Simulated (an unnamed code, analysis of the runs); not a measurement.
# Scatterers in a linear C chain, part 2 of 4

Which defect blocks the current most, and in which spin?

unnamed code; DFT LDA, plane waves, PAW; relaxation of a chain's period (the session's first sound run).

So far. Step 2 (Relaxing the period): The cell's length comes to 1.275 Å with no moment. Step 3 (Bands of the perfect wire): At the computed energy nearest the Fermi level there are 2 channels a spin, and the thermal average gives 2.00 G₀.

### 4. Relaxation of the scattering region, 16 atoms, defect two C replaced by Tl, 2 periods apart

This step: DFT LDA, plane waves, PAW; relaxation of a junction in a chain, ends held (unnamed code).

System of this step: linear C chain, two C replaced by Tl, 2 periods apart. The cell holds 16 atoms: 14 C and 2 Tl. Cell: a = 7.500 Å, b = 7.500 Å, c = 22.891 Å, α = 90.0°, β = 90.0°, γ = 90.0°. Regions: held atoms, 8 atoms (8 C); free atoms, 8 atoms (6 C and 2 Tl). Vacuum lies along a and b. The structure's axis is c.

8 atoms at the defect are free to relax, while 8 stay where the perfect chain has them, so that the ends still repeat as a lead.

The input, input.yaml:

```yaml
crystal:
  lattice:
    - [7.5, 0.0, 0.0]
    - [0.0, 7.5, 0.0]
    - [0.0, 0.0, 22.8907574274]
  atoms:
    - { symbol: C, position: [0.5, 0.5, 0.0] }
    - { symbol: C, position: [0.5, 0.5, 0.055717787] }
    - { symbol: C, position: [0.5, 0.5, 0.111435573] }
    - { symbol: C, position: [0.5, 0.5, 0.16715336] }
    - { symbol: C, position: [0.5, 0.5, 0.222871147] }
    - { symbol: C, position: [0.5, 0.5, 0.278588933] }
    - { symbol: C, position: [0.5, 0.5, 0.33430672] }
    - { symbol: Tl, position: [0.5, 0.5, 0.41715336] }
    - { symbol: C, position: [0.5, 0.5, 0.5] }
    - { symbol: Tl, position: [0.5, 0.5, 0.58284664] }
    - { symbol: C, position: [0.5, 0.5, 0.66569328] }
    - { symbol: C, position: [0.5, 0.5, 0.721411067] }
    - { symbol: C, position: [0.5, 0.5, 0.777128853] }
    - { symbol: C, position: [0.5, 0.5, 0.83284664] }
    - { symbol: C, position: [0.5, 0.5, 0.888564427] }
    - { symbol: C, position: [0.5, 0.5, 0.944282213] }
kpoints:
  mp_grid: { grid: [1, 1, 3] }
scf:
  occupations: { method: fermi_dirac, width: 0.05 }
hamiltonian:
  xc: lda
relax:
  constraints: [{ sites: [0, 1, 2, 3, 12, 13, 14, 15] }]
  f_tol: 0.03
  max_steps: 40
```

The run is started by

```sh
dft run input.yaml --threads 4 --pin off --max-ram 8192MiB --backend cpu --events-out ev --progress --plain --runs-dir out
```

Numbers of over 12 decimals in the logs are rounded to 6 here.

Output:

```text
Warning: crystal.symmetry: narrowed to the stabiliser of the relax constraints — unitary ops 16 → 8; lowered at sites 4, 12 (the operations that carried what is held of a site onto what its image site leaves free; the constrained walk keeps no symmetry that its constraints do not admit)
[...]
Crystal: 16 atoms, lattice volume = 1287.605 Å³
Basis set: ecut = 420 eV, 25213 PW (Γ)
Bands: 57, of which v1, the nominal top of the filled ones, is band 41 counted from 1 (40 counted from 0)
Symmetry: 8 space group operations
k-points: 2 of 3 (time reversal used)
[...]
SCF iter   1: F=—  HF=-25669.277138 eV  |F-HF|=—  |Δ(HF+E_count)|=         —  Δρ=5.02e-3  dr2=4.58e-1  ethr=1.77e-3  ⟨swp⟩=13.0  Hψ=766  notcnv=0  defer=8
[...]
SCF iter   8: F=-25669.281018 eV  HF=-25669.281019 eV  |F-HF|=1.07e-6  |Δ(HF+E_count)|=   3.24e-6  Δρ=9.15e-6  dr2=4.23e-6  ethr=2.74e-8  ⟨swp⟩=3.0  Hψ=374  notcnv=0
SCF 1 converged in 8 iterations: F = -25669.281018 eV  dr2 = 4.23e-6
[...]
relax step   1: F+E_penalty+E_count = -25669.28101763 eV  Δ(F+E_penalty+E_count) = +0.000e0 eV  max|allowed force component| = 3.246e0 eV/Å  Δτ_max = 0.0000 Å  (8 SCF iters, dr2 threshold 2.25e-5 eV, accepted)
[...]
SCF iter   6: F=-25669.422473 eV  HF=-25669.422496 eV  |F-HF|=2.30e-5  |Δ(HF+E_count)|=   1.98e-5  Δρ=3.94e-5  dr2=3.51e-5  ethr=1.22e-7  ⟨swp⟩=2.5  Hψ=391  notcnv=0
SCF 2 converged in 6 iterations: F = -25669.422473 eV  dr2 = 3.51e-5
relax step   2: F+E_penalty+E_count = -25669.42247308 eV  Δ(F+E_penalty+E_count) = -1.415e-1 eV  max|allowed force component| = 1.256e0 eV/Å  Δτ_max = 0.0268 Å  (6 SCF iters, dr2 threshold 1.00e-4 eV, accepted)
SCF iter   1: F=—  HF=-25669.445763 eV  |F-HF|=—  |Δ(HF+E_count)|=         —  Δρ=1.24e-3  dr2=2.34e-2  ethr=1.95e-4  ⟨swp⟩=4.0  Hψ=274  notcnv=0  defer=18
[...]
SCF iter   5: F=-25669.438107 eV  HF=-25669.438159 eV  |F-HF|=5.15e-5  |Δ(HF+E_count)|=   6.19e-5  Δρ=4.86e-5  dr2=7.14e-5  ethr=1.20e-7  ⟨swp⟩=3.0  Hψ=440  notcnv=0
SCF 3 converged in 5 iterations: F = -25669.438107 eV  dr2 = 7.14e-5
relax step   3: F+E_penalty+E_count = -25669.43810711 eV  Δ(F+E_penalty+E_count) = -1.563e-2 eV  max|allowed force component| = 8.859e-2 eV/Å  Δτ_max = 0.0099 Å  (5 SCF iters, dr2 threshold 9.85e-5 eV, accepted)
SCF iter   1: F=—  HF=-25669.438701 eV  |F-HF|=—  |Δ(HF+E_count)|=         —  Δρ=9.40e-5  dr2=1.12e-4  ethr=2.19e-6  ⟨swp⟩=2.5  Hψ=171  notcnv=0  defer=18
[...]
SCF iter   6: F=-25669.438237 eV  HF=-25669.438238 eV  |F-HF|=5.37e-8  |Δ(HF+E_count)|=   5.13e-8  Δρ=1.70e-6  dr2=8.53e-8  ethr=1.22e-10  ⟨swp⟩=4.0  Hψ=424  notcnv=0
SCF 4 converged in 6 iterations: F = -25669.438237 eV  dr2 = 8.53e-8
relax step   4: F+E_penalty+E_count = -25669.43823745 eV  Δ(F+E_penalty+E_count) = -1.303e-4 eV  max|allowed force component| = 1.135e-2 eV/Å  Δτ_max = 0.0010 Å  (6 SCF iters, accepted)
SCF converged after 6 iterations
Free energy (F): -25669.438237 eV
[...]
Internal energy: -25669.357904 eV  (E = F + TS)
E sigma→0 (E₀):  -25669.398071 eV
Entropy (-TS):   -0.080334 eV (-5.021 meV/atom)
Fermi energy:    -3.365394 eV
[...]
--- Forces (eV/Å), atoms counted from 1 ---
  atom   1  C     -0.00000000     0.00000000    -0.12162106
  atom   2  C     -0.00000000     0.00000000     0.67182240
  atom   3  C      0.00000000     0.00000000    -1.38846845
  atom   4  C     -0.00000000     0.00000000     0.46941319
  atom   5  C      0.00000000     0.00000000    -0.00838620
  atom   6  C     -0.00000000     0.00000000    -0.00145408
  atom   7  C      0.00000000     0.00000000     0.00287786
  atom   8  Tl    -0.00000000     0.00000000    -0.00157477
  atom   9  C      0.00000000     0.00000000     0.00041309
  atom  10  Tl     0.00000000     0.00000000     0.00056173
  atom  11  C     -0.00000000     0.00000000    -0.00228453
  atom  12  C     -0.00000000     0.00000000     0.01134746
  atom  13  C     -0.00000000     0.00000000     1.56574812
  atom  14  C      0.00000000     0.00000000    -1.80209538
  atom  15  C     -0.00000000     0.00000000     1.00644450
  atom  16  C     -0.00000000     0.00000000    -0.40290586
  max |Σ_I F_I| component: 1.62e-4 eV/Å
--- Relaxed structure (4 steps of the walk, 4 accepted, 0 SCFs on fresh bases) ---
  F+E_penalty+E_count = -25669.43823745 eV   max|allowed force component| = 1.135e-2 eV/Å
  atoms:
    - { symbol: C, position: [0.5, 0.5, 0.0] }
    - { symbol: C, position: [0.5, 0.5, 0.055718] }
    - { symbol: C, position: [0.5, 0.5, 0.111436] }
    - { symbol: C, position: [0.5, 0.5, 0.167153] }
    - { symbol: C, position: [0.5, 0.5, 0.221878] }
    - { symbol: C, position: [0.5, 0.5, 0.278644] }
    - { symbol: C, position: [0.5, 0.5, 0.332787] }
    - { symbol: Tl, position: [0.5, 0.5, 0.417330] }
    - { symbol: C, position: [0.5, 0.5, 0.499553] }
    - { symbol: Tl, position: [0.5, 0.5, 0.581777] }
    - { symbol: C, position: [0.5, 0.5, 0.666267] }
    - { symbol: C, position: [0.5, 0.5, 0.720479] }
    - { symbol: C, position: [0.5, 0.5, 0.777129] }
    - { symbol: C, position: [0.5, 0.5, 0.832847] }
    - { symbol: C, position: [0.5, 0.5, 0.888564] }
    - { symbol: C, position: [0.5, 0.5, 0.944282] }
```

Run time: 7.5 s. Hardware: 4 threads of AMD EPYC 9R14 (Zen 4), shared host; peak memory 1.1 GiB; 26 s of CPU time.

Relaxation path:

```csv
step,energy less that of the first step (eV),largest force component (eV/Å)
1,0.0000,3.2460
2,-0.1415,1.2555
3,-0.1571,0.0886
4,-0.1572,0.0113
```

The atoms that moved most (Å):

```csv
atom,dx,dy,dz,length
C7,0.000,0.000,-0.035,0.035
Tl10,0.000,0.000,-0.024,0.024
C5,0.000,0.000,-0.023,0.023
C12,0.000,0.000,-0.021,0.021
C11,0.000,0.000,0.013,0.013
C9,0.000,0.000,-0.010,0.010
```

Numbers from this step:

| Property | Result |
| --- | --- |
| energy at zero smearing | -25669.3981 eV |

The largest force component on a free atom ends at 0.011 eV/Å, under the limit of 0.03. The first Tl ends nearest to C at 1.88 Å and C at 1.94 Å.

### 5. Transmission, 16 atoms, defect two C replaced by Tl, 2 periods apart

This step: DFT LDA, plane waves, PAW; transmission of a junction in a chain (unnamed code).

The cell is now read as a scatterer between two semi-infinite leads, named by two sites one period apart. The scattering states in its self-consistent potential are matched to the leads' states at each energy. One point across is taken, as for a wire in vacuum.

The input, input.yaml:

```yaml
crystal:
  lattice:
    - [7.5, 0.0, 0.0]
    - [0.0, 7.5, 0.0]
    - [0.0, 0.0, 22.8907574274]
  atoms:
    - { symbol: C, position: [0.5, 0.5, 0.0] }
    - { symbol: C, position: [0.5, 0.5, 0.055717787] }
    - { symbol: C, position: [0.5, 0.5, 0.111435573] }
    - { symbol: C, position: [0.5, 0.5, 0.16715336] }
    - { symbol: C, position: [0.5, 0.5, 0.2218779786] }
    - { symbol: C, position: [0.5, 0.5, 0.2786444169] }
    - { symbol: C, position: [0.5, 0.5, 0.3327868933] }
    - { symbol: Tl, position: [0.5, 0.5, 0.4173295667] }
    - { symbol: C, position: [0.5, 0.5, 0.4995531142] }
    - { symbol: Tl, position: [0.5, 0.5, 0.5817771389] }
    - { symbol: C, position: [0.5, 0.5, 0.6662665552] }
    - { symbol: C, position: [0.5, 0.5, 0.7204794862] }
    - { symbol: C, position: [0.5, 0.5, 0.777128853] }
    - { symbol: C, position: [0.5, 0.5, 0.83284664] }
    - { symbol: C, position: [0.5, 0.5, 0.888564427] }
    - { symbol: C, position: [0.5, 0.5, 0.944282213] }
kpoints:
  mp_grid: { grid: [1, 1, 6] }
scf:
  occupations: { method: fermi_dirac, width: 0.05 }
hamiltonian:
  xc: lda
output:
  transmission:
    e_range: [-2, 2]
    de: 0.035
    kmesh: [1, 1]
    reduced_basis: true
    leads: [[15, 0]]
  dos: { projected: true, e_range: [-4, 3] }
  write_potential: true
  write_density: true
  volumetric_format: npy
  elf: true
```

Output:

```text
[...]
Crystal: 16 atoms, lattice volume = 1287.605 Å³
Basis set: ecut = 420 eV, 25213 PW (Γ)
Bands: 57, of which v1, the nominal top of the filled ones, is band 41 counted from 1 (40 counted from 0)
Symmetry: 8 space group operations
[...]
k-points: 4 of 6 (time reversal used)
[...]
SCF iter   1: F=—  HF=-25669.447178 eV  |F-HF|=—  |Δ(HF+E_count)|=         —  Δρ=5.09e-3  dr2=4.69e-1  ethr=1.77e-3  ⟨swp⟩=12.0  Hψ=1448  notcnv=0  defer=17
[...]
SCF iter  11: F=-25669.448018 eV  HF=-25669.448018 eV  |F-HF|=9.54e-9  |Δ(HF+E_count)|=   4.68e-8  Δρ=9.88e-7  dr2=2.62e-8  ethr=1.22e-10  ⟨swp⟩=19.0  Hψ=1148  notcnv=0
SCF 1 converged in 11 iterations: F = -25669.448018 eV  dr2 = 2.62e-8
[...]
transmission: 29 of 174 steps passed
transmission: 58 of 174 steps passed
[...]
transmission: 174 of 174 steps passed
WARN: The output density's exchange-correlation potential varies sharply where the density is thin. Do not read a vacuum level from v_tot or v_xc, or from such a field of the output density. On a cell that repeats whose density bears no net charge and no dipole along the vacuum's axis use v_es (v_loc + v_h of the components); under efield.dipole_correction with no amplitude use v_es + v_field, which holds any externa [...]
SCF converged after 11 iterations
Free energy (F): -25669.448018 eV
[...]
Internal energy: -25669.386744 eV  (E = F + TS)
E sigma→0 (E₀):  -25669.417381 eV
Entropy (-TS):   -0.061274 eV (-3.830 meV/atom)
Fermi energy:    -3.326986 eV
[...]
--- Band table (eV) ---
  k-point 0: bands = [... 37 lower, -4.8824, -4.3811, -4.3811, -3.1464, -3.1464, -2.1626, -2.1626, -0.5856, ... 12 higher]
  k-point 1: bands = [... 37 lower, -4.9385, -4.2960, -4.2960, -3.2357, -3.2357, -2.0610, -2.0610, -0.6339, ... 12 higher]
  k-point 2: bands = [... 37 lower, -5.0268, -4.1275, -4.1275, -3.4167, -3.4167, -1.8450, -1.8450, -0.9510, ... 12 higher]
  k-point 3: bands = [... 37 lower, -5.0647, -4.0254, -4.0254, -3.5253, -3.5253, -1.7042, -1.7042, -1.1192, ... 12 higher]
--- Transmission ---
  basis      : 497 plane waves across, 29 finite elements along
  points     : 1, standing for a mesh of 1 x 1
[...]
crystal 0  : C1, at the sites [15, 0], period 1.2754 Å, over 10.20 Å; its Hamiltonian steps by up to 14.4 meV
[...]
filled         : 6.4 meV under the level at which it is neutral
    channels       : 2.000000e0 a spin
[...]
junction   : crystal 0 to crystal 0, -0.11 to 21.51 Å
    transmission   : 3.835439e-1 a spin
    error estimate : 1.161235e-4 a spin from the reduction of the transverse basis, at the most 4.288119e-4 at -0.985000 eV
    conductance    : 5.2782e13 S/m² at 300 K (5.2765e13 on every other energy)
    error estimate : 0.0 % from the energy spacing and 0.0 % from band edges of the leads and from resonances (wavevectors taken as independent; lower de), 0.0 % from the reduction of the transverse basis, 2.4 % from the steps of its leads' Hamiltonians or their offsets (lay more layers), 0.5 % from the distance to neutral
    resistance     : 1.5316e-2 Ω µm² beyond half of each lead's own
```

Wall time 19 s (4 threads); peak memory 1.6 GiB; 61 s of CPU time.

This step gave:

* energy at zero smearing: -25669.4174 eV
* transmission at the energy nearest the Fermi level, one spin: 0.3835
* step of the lead's Hamiltonian: 14.4 meV
* conductance of the junction: 0.3832 G₀

The transmission, one spin by energy, zero at the Fermi level:

```csv
energy (eV),"transmission, one spin"
-2.000,0.0521
-1.895,0.0666
-1.790,0.0870
-1.685,0.117
-1.615,0.144
-1.510,0.204
-1.405,0.300
-1.300,0.460
-1.195,0.734
-1.090,1.18
-0.985,1.73
-0.915,1.97
-0.880,2.00
-0.810,1.86
-0.705,1.45
-0.600,1.08
-0.495,0.820
-0.390,0.650
-0.285,0.538
-0.215,0.484
-0.110,0.425
-0.005,0.384
0.100,0.355
0.205,0.336
0.310,0.324
0.415,0.318
0.485,0.317
0.590,0.319
0.695,0.326
0.800,0.337
0.905,0.353
1.010,0.375
1.115,0.402
1.185,0.424
1.290,0.463
1.395,0.511
1.500,0.570
1.605,0.641
1.710,0.726
1.815,0.828
1.885,0.906
```

The open channels of the lead, one spin stays at 2 for energy from -2 to 1.99 eV.

Projected DOS an atom over height of the atomic layer and energy from the Fermi level. Layers: C C C C C C C Tl C Tl C C C C C C (hydrogen named only where alone); broadened by a Gaussian of 0.15 eV, since few k-points sample the long cell.

Ten even steps from '0' (0.00 states/eV) to '9' (3.45 states/eV), each cell a mean:
```
0201101101101102
0100000101000001
0000000000000000
0000000000000000
0000000000000000
2020201020102020
2020201010202020
0000000000000000
0000000141000000
0000000292000000
0000000141000000
0000000000000000
0201202111202103
0100101010101001
0000000000000000
0000000000000000
2002012000210210
2002012000210200
0000000000000000
0000000000000000
0230032000230032
0110011000110011
```
Columns: height of the atomic layer (Å) from 0 to 21.6 (not evenly spaced); rows upwards: energy from the Fermi level (eV) from -3.98 to 1.47.

Valence density in the ca plane at fractional y = 0.500, with atoms of C and Tl within 0.2 Å of it. It is the smooth field of the valence electrons, not physical close to the nuclei.

Ten steps, logarithmic in the rise over the least value, from '0' (0.0 e/Å³) to '9' (8.0 e/Å³), each cell a mean:
```
00000000000000000000000000000000000000000000
00000000000000000000000000000000000000000000
00000000000000000000000000000000000000000000
00000000000000000000000000000000000000000000
00000000000000000000000000000000000000000000
00000000000000000000000111110111011110000000
11111111111111111222211233222222223332112222
44444443444444334444433456543444345654334444
66666666666666666666655688755565567876556666
77677777777777776777665799866666669996566777
66666666666766666676665799865666568986566676
55555555555555455555544577644554456765445555
22222222222222222223222344332333234443222322
11111111111111111111111122111111111211111111
00000000000000000000000000000000000000000000
00000000000000000000000000000000000000000000
00000000000000000000000000000000000000000000
00000000000000000000000000000000000000000000
00000000000000000000000000000000000000000000
00000000000000000000000000000000000000000000
```
Columns run along c (16.0 Å, from fractional 0.03 to 0.72 of the cell), rows up along a (7.5 Å). Atoms in or near the plane, at fractional coordinates: C at (0.06, 0.50), C at (0.11, 0.50), C at (0.17, 0.50), C at (0.22, 0.50), C at (0.28, 0.50), C at (0.33, 0.50), Tl at (0.42, 0.50), C at (0.50, 0.50), Tl at (0.58, 0.50), C at (0.67, 0.50), C at (0.72, 0.50).

Electrostatic potential energy in the ca plane at fractional y = 0.500, with atoms of C and Tl within 0.2 Å of it. With pseudopotentials it is smooth inside the atoms' cores, unlike the true potential.

Ten even steps from '0' (-58 eV) to '9' (2 eV), each cell a mean:
```
99999999999999999999999999999999999999999999
99999999999999999999999999999999999999999999
99999999999999999999999999999999999999999999
99999999999999999999999999999999999999999999
99999999999999999999999999999999999999999999
99999999999999999999999999999999999999999999
99999999999999999999999888899999998889999999
88889888888988888898888744589888875457888898
65246326524633652463367311257425741114762363
21002002100200210020045112135001621212620020
33014104201400420140056211146203631113740141
87678768767866876786688522378767863236886787
99999999999999999999999876789999987678999999
99999999999999999999999999999999999999999999
99999999999999999999999999999999999999999999
99999999999999999999999999999999999999999999
99999999999999999999999999999999999999999999
99999999999999999999999999999999999999999999
99999999999999999999999999999999999999999999
99999999999999999999999999999999999999999999
```
Columns run along c (16.0 Å, from fractional 0.03 to 0.72 of the cell; values clipped at the 3rd and 97th percentile), rows up along a (7.5 Å). Atoms in or near the plane, at fractional coordinates: C at (0.06, 0.50), C at (0.11, 0.50), C at (0.17, 0.50), C at (0.22, 0.50), C at (0.28, 0.50), C at (0.33, 0.50), Tl at (0.42, 0.50), C at (0.50, 0.50), Tl at (0.58, 0.50), C at (0.67, 0.50), C at (0.72, 0.50).

ELF in the ca plane at fractional y = 0.500, with atoms of C and Tl within 0.2 Å of it. It is the smooth field of the valence electrons, not physical close to the nuclei.

Ten even steps from '0' (0.00) to '9' (0.85), each cell a mean:
```
00000000000000000000000000000000000000000000
00000000000000000000000000000000000000000000
00000000000000000000000000000000000000000000
00000000000000000000000011111111111100000000
00000000000000000011111122222333222211111110
22222222222222112233322233334554333332233332
55555555555655445666653344335776433433356665
88788878878887877888874344436888534443588888
99689769868976985896785321247868632123686797
98159419715932971692385100037406720002681494
98369539837954983794595200137637731002684696
98789879878987987898885333347888633343588898
76667666667776666777764344336887534443467777
33334333334443323444442333334665433332344444
11111111111111001122211222223443322221122211
00000000000000000000000111112222211111000000
00000000000000000000000000001111100000000000
00000000000000000000000000000000000000000000
00000000000000000000000000000000000000000000
00000000000000000000000000000000000000000000
```
Columns run along c (16.0 Å, from fractional 0.03 to 0.72 of the cell), rows up along a (7.5 Å). Atoms in or near the plane, at fractional coordinates: C at (0.06, 0.50), C at (0.11, 0.50), C at (0.17, 0.50), C at (0.22, 0.50), C at (0.28, 0.50), C at (0.33, 0.50), Tl at (0.42, 0.50), C at (0.50, 0.50), Tl at (0.58, 0.50), C at (0.67, 0.50), C at (0.72, 0.50).

By hand: the program gives 5.2782 × 10^13 S/m² over the cell's cross-section of 56.25 Å² = 5.625 × 10^-19 m², so one cell conducts 2.969 × 10^-5 S. Divided by G0 = 2e²/h = 7.748 × 10^-5 S this is 0.383 G0, a resistance of 33.7 kΩ.

The conductance is 0.383 G₀, with 2 channels a spin open in the lead. The lead's Hamiltonian steps by 14.4 meV, which the program lets pass, though it counts in the error estimate.

### 6. Conductance and thermopower from T(E), 16 atoms

This step: Landauer integrals over the computed T(E), interpolated linearly between its energies (analysis of the runs above).

Conductance and thermopower are moments of T(E) over the thermal window; sliding the window along E stands for a gate that leaves T(E) rigid.

Numbers from this step:

- conductance at 300 K, interpolated from T(E): 0.3833 G₀
- thermopower at 300 K: 6.209 μV/K
- Lorenz number over L0: 1.008

T(E) held rigid; rough near sharp steps of T(E). The conductance at 300 K by shift of the leads' level:

```csv
shift of the leads' level (eV),conductance at 300 K (G₀)
-1.65,0.131
-1.55,0.181
-1.40,0.313
-1.30,0.472
-1.20,0.736
-1.10,1.14
-0.95,1.83
-0.85,1.92
-0.75,1.63
-0.65,1.25
-0.50,0.840
-0.40,0.670
-0.30,0.556
-0.15,0.447
-0.05,0.401
0.05,0.368
0.15,0.346
0.30,0.326
0.40,0.319
0.50,0.318
0.65,0.323
0.75,0.332
0.85,0.345
0.95,0.362
1.10,0.398
1.20,0.430
1.30,0.468
1.40,0.515
1.55,0.603
1.65,0.677
```

T(E) held rigid; rough near sharp steps of T(E). Thermopower at 300 K against shift of the leads' level:

```csv
shift of the leads' level (eV),thermopower at 300 K (μV/K)
-1.6,-23.7
-1.4,-29.1
-1.2,-33.2
-1.0,-19.7
-0.8,11.7
-0.6,20.1
-0.4,15.2
-0.2,10.1
0.0,6.21
0.2,3.27
0.4,0.914
0.6,-1.07
0.8,-2.82
1.0,-4.43
1.2,-5.92
1.4,-7.30
1.6,-8.47
```

The two levels move by half the bias each and T(E) is held rigid. The current from the zero-bias T(E) by bias:

```csv
bias (V),current from the zero-bias T(E) (μA)
0.000,0
0.100,2.97
0.200,5.97
0.300,9.01
0.400,12.1
0.500,15.3
0.600,18.7
0.700,22.2
0.800,25.9
0.900,29.9
1.000,34.2
1.100,38.8
1.200,44.0
1.300,49.8
1.400,56.3
1.500,63.5
1.600,71.4
1.700,80.0
1.800,88.8
1.900,97.5
2.000,106
```

By hand, Mott's formula: S = −(π²k²T/3e) d ln T/dE, and π²k²T/3e = 7.33 μV/K × eV at 300 K. The computed T is 0.409 at -0.075 eV and 0.363 at +0.065 eV, so d ln T/dE ≈ -0.849 per eV and S ≈ 6.22 μV/K, against 6.21 from the integrals.

The thermopower is 6.21 μV/K. The Lorenz ratio is 1.01, where the Wiedemann-Franz law gives 1. Moving the level by up to 0.1 eV either way gives 4.6 to 8.0 μV/K.

(Continued in part 3 of 4.)

[Logs are printed without paths, hosts, clocks, repeated set-up lines and the standing remarks that a program may print on its own settings, such as how far it seeks lower states.]

[Hosts, paths, dates, database ids (printed as entryN), source tags and the programs' standing remarks are cut or masked in the printed files.]
